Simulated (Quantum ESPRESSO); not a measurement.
# Li (Im-3m): a volume series of phonon spectra, part 3 of 6

Wanted: mode Grüneisen parameters of Li and a free-energy fit over volumes.

Quantum ESPRESSO 7.5; DFT LDA, scalar-relativistic, plane waves, GBRV ultrasoft pseudopotentials.

So far. Step 2 (A first coarse run): The start is under -1.5 GPa at this level and looks like a metal on this mesh. Step 3 (Relaxation): After the last step pw.x solved the final cell once more on a basis chosen for it, which moves the energy without moving the atoms.

### Step 4. Self-consistent run

A tight ground state at this cell gives the energy of this member; its pressure is the stress at this cutoff, which can carry an offset from the finite basis.

The input, scf.in:

```
 &control
    calculation='scf',
    prefix='x',
    outdir='./tmp',
    pseudo_dir='./pseudo',
    tprnfor=.true.,
    tstress=.true.,
 /
 &system
    ibrav=0,
    nat=1,
    ntyp=1,
    ecutwfc=45.0,
    ecutrho=270.0,
    occupations='smearing',
    smearing='mv',
    degauss=0.02,
 /
 &electrons
    conv_thr=1.0d-12,
    mixing_beta=0.7,
    electron_maxstep=100,
 /
ATOMIC_SPECIES
 Li      6.9400  Li.upf
CELL_PARAMETERS angstrom
    -1.681268447    1.681268447    1.681268447
     1.681268447   -1.681268447    1.681268447
     1.681268447    1.681268447   -1.681268447
ATOMIC_POSITIONS crystal
 Li     0.000000000   0.000000000   0.000000000
K_POINTS automatic
 16 16 16 0 0 0
```

Started as:

```
$ OMP_NUM_THREADS=1 mpirun -n 8 pw.x -nk 8 -in scf.in > scf.out
```

Output:

```text
[banner, memory and clock lines left out]
Program PWSCF v.7.5

     Message from routine setup:
     using ibrav=0 with symmetry is DISCOURAGED, use correct ibrav instead

     G-vector sticks info

     bravais-lattice index     =            0
     lattice parameter (alat)  =       5.5030  a.u.
     unit-cell volume          =     128.2826 (a.u.)^3
     number of atoms/cell      =            1
     number of atomic types    =            1
     number of electrons       =         3.00
     number of Kohn-Sham states=            6
     kinetic-energy cutoff     =      45.0000  Ry
     charge density cutoff     =     270.0000  Ry
     scf convergence threshold =      1.0E-12
     mixing beta               =       0.7000
     number of iterations used =            8  plain     mixing
     Exchange-correlation=  SLA  PZ   NOGX NOGC
                           (   1   1   0   0   0   0   0)

     celldm(1)=   5.502963  celldm(2)=   0.000000  celldm(3)=   0.000000
     celldm(4)=   0.000000  celldm(5)=   0.000000  celldm(6)=   0.000000

     crystal axes: (cart. coord. in units of alat)
               a(1) = (  -0.577350   0.577350   0.577350 )
               a(2) = (   0.577350  -0.577350   0.577350 )
               a(3) = (   0.577350   0.577350  -0.577350 )

     reciprocal axes: (cart. coord. in units 2 pi/alat)
               b(1) = ( -0.000000  0.866025  0.866025 )
               b(2) = (  0.866025 -0.000000  0.866025 )
               b(3) = (  0.866025  0.866025  0.000000 )

     PseudoPot. # 1 for Li read from file:
     ./pseudo/Li.upf
     Pseudo is Ultrasoft, Zval =  3.0
     Using radial grid of  751 points,  5 beta functions with:
                l(1) =   0
                l(2) =   0
                l(3) =   0
                l(4) =   1
                l(5) =   1
     Q(r) pseudized with 10 coefficients,  rinner =    1.150   1.150   1.150

     atomic species   valence    mass     pseudopotential
     Li                3.00     6.94000     Li( 1.00)

     48 Sym. Ops., with inversion, found

   Cartesian axes

     site n.     atom                  positions (alat units)
         1        Li     tau(   1) = (   0.0000000   0.0000000   0.0000000  )

     number of k points=   145  Marzari-Vanderbilt smearing, width (Ry)=  0.0200

     Number of k-points >= 100: set verbosity='high' to print them.

     Dense  grid:     9693 G-vectors     FFT dimensions: (  30,  30,  30)

     Smooth grid:     5281 G-vectors     FFT dimensions: (  24,  24,  24)

     Initial potential from superposition of free atoms

     starting charge       2.5492, renormalised to       3.0000
     Starting wfcs are    5 randomized atomic wfcs +    1 random wfcs

     per-process dynamical memory:    10.7 Mb

     Self-consistent Calculation

     iteration #  1     ecut=    45.00 Ry     beta= 0.70
     Davidson diagonalization with overlap
     ethr =  1.00E-02,  avg # of iterations =  6.7

     total energy              =     -14.29128716 Ry
     estimated scf accuracy    <       0.15907962 Ry

     iteration #  2     ecut=    45.00 Ry     beta= 0.70
     Davidson diagonalization with overlap
     ethr =  5.30E-03,  avg # of iterations =  1.0

     total energy              =     -14.29346128 Ry
     estimated scf accuracy    <       0.00751459 Ry

     iteration #  3     ecut=    45.00 Ry     beta= 0.70
     Davidson diagonalization with overlap
     ethr =  2.50E-04,  avg # of iterations =  2.7

     total energy              =     -14.29485681 Ry
     estimated scf accuracy    <       0.00002192 Ry

     iteration #  4     ecut=    45.00 Ry     beta= 0.70
     Davidson diagonalization with overlap
     c_bands:  1 eigenvalues not converged
     ethr =  7.31E-07,  avg # of iterations =  7.2

     total energy              =     -14.29492777 Ry
     estimated scf accuracy    <       0.00000350 Ry

     iteration #  5     ecut=    45.00 Ry     beta= 0.70
     Davidson diagonalization with overlap
     ethr =  1.17E-07,  avg # of iterations =  1.3

     total energy              =     -14.29492786 Ry
     estimated scf accuracy    <       0.00000040 Ry

     iteration #  6     ecut=    45.00 Ry     beta= 0.70
     Davidson diagonalization with overlap
     ethr =  1.32E-08,  avg # of iterations =  1.4

     total energy              =     -14.29492790 Ry
     estimated scf accuracy    <          6.4E-09 Ry

     iteration #  7     ecut=    45.00 Ry     beta= 0.70
     Davidson diagonalization with overlap
     ethr =  2.12E-10,  avg # of iterations =  2.5

     total energy              =     -14.29492791 Ry
     estimated scf accuracy    <          3.0E-11 Ry

     iteration #  8     ecut=    45.00 Ry     beta= 0.70
     Davidson diagonalization with overlap
     ethr =  1.00E-12,  avg # of iterations =  3.1

     total energy              =     -14.29492791 Ry
     estimated scf accuracy    <          2.7E-11 Ry

     iteration #  9     ecut=    45.00 Ry     beta= 0.70
     Davidson diagonalization with overlap
     ethr =  9.14E-13,  avg # of iterations =  1.0

     total energy              =     -14.29492791 Ry
     estimated scf accuracy    <          2.3E-12 Ry

     iteration # 10     ecut=    45.00 Ry     beta= 0.70
     Davidson diagonalization with overlap
     ethr =  1.00E-13,  avg # of iterations =  1.2

     End of self-consistent calculation

     Number of k-points >= 100: set verbosity='high' to print the bands.

     the Fermi energy is     1.0166 ev

!    total energy              =     -14.29492791 Ry
     estimated scf accuracy    <          8.2E-14 Ry
     smearing contrib. (-TS)   =      -0.00005819 Ry
     internal energy E=F+TS    =     -14.29486972 Ry

     The total energy is F=E-TS. E is the sum of the following terms:
     one-electron contribution =      -9.52435670 Ry
     hartree contribution      =       3.56857010 Ry
     xc contribution           =      -3.18458365 Ry
     ewald contribution        =      -5.15449948 Ry

     convergence has been achieved in  10 iterations

     Forces acting on atoms (cartesian axes, Ry/au):

     atom    1 type  1   force =     0.00000000    0.00000000    0.00000000

     Total force =     0.000000     Total SCF correction =     0.000000

     Computing stress (Cartesian axis) and pressure

          total   stress  (Ry/bohr**3)                   (kbar)     P=       -0.15
  -0.00000104   0.00000000   0.00000000           -0.15        0.00        0.00
   0.00000000  -0.00000104   0.00000000            0.00       -0.15        0.00
   0.00000000   0.00000000  -0.00000104            0.00        0.00       -0.15

     XML data file, charge density, pseudopotentials, collected wavefunctions
```

It took 1.7 s on 8 MPI ranks of Arm Neoverse V2, shared host.

Numbers from this step:

```yaml
pressure: -0.015 GPa
```

On a basis chosen for the relaxed cell the pressure is -0.015 GPa, small enough for phonons.

(Part 3 of 6 ends here.)

[Logs are printed without paths, hosts, clocks, repeated set-up lines and the standing remarks that a program may print on its own settings, such as how far it seeks lower states.]

[Hosts, paths, dates, database ids (printed as entryN), source tags and the programs' standing remarks are cut or masked in the printed files.]

[A step with changed settings may run another functional than the one named; its input shows which.]

[Of the runs on displaced cells, only some may be shown.]
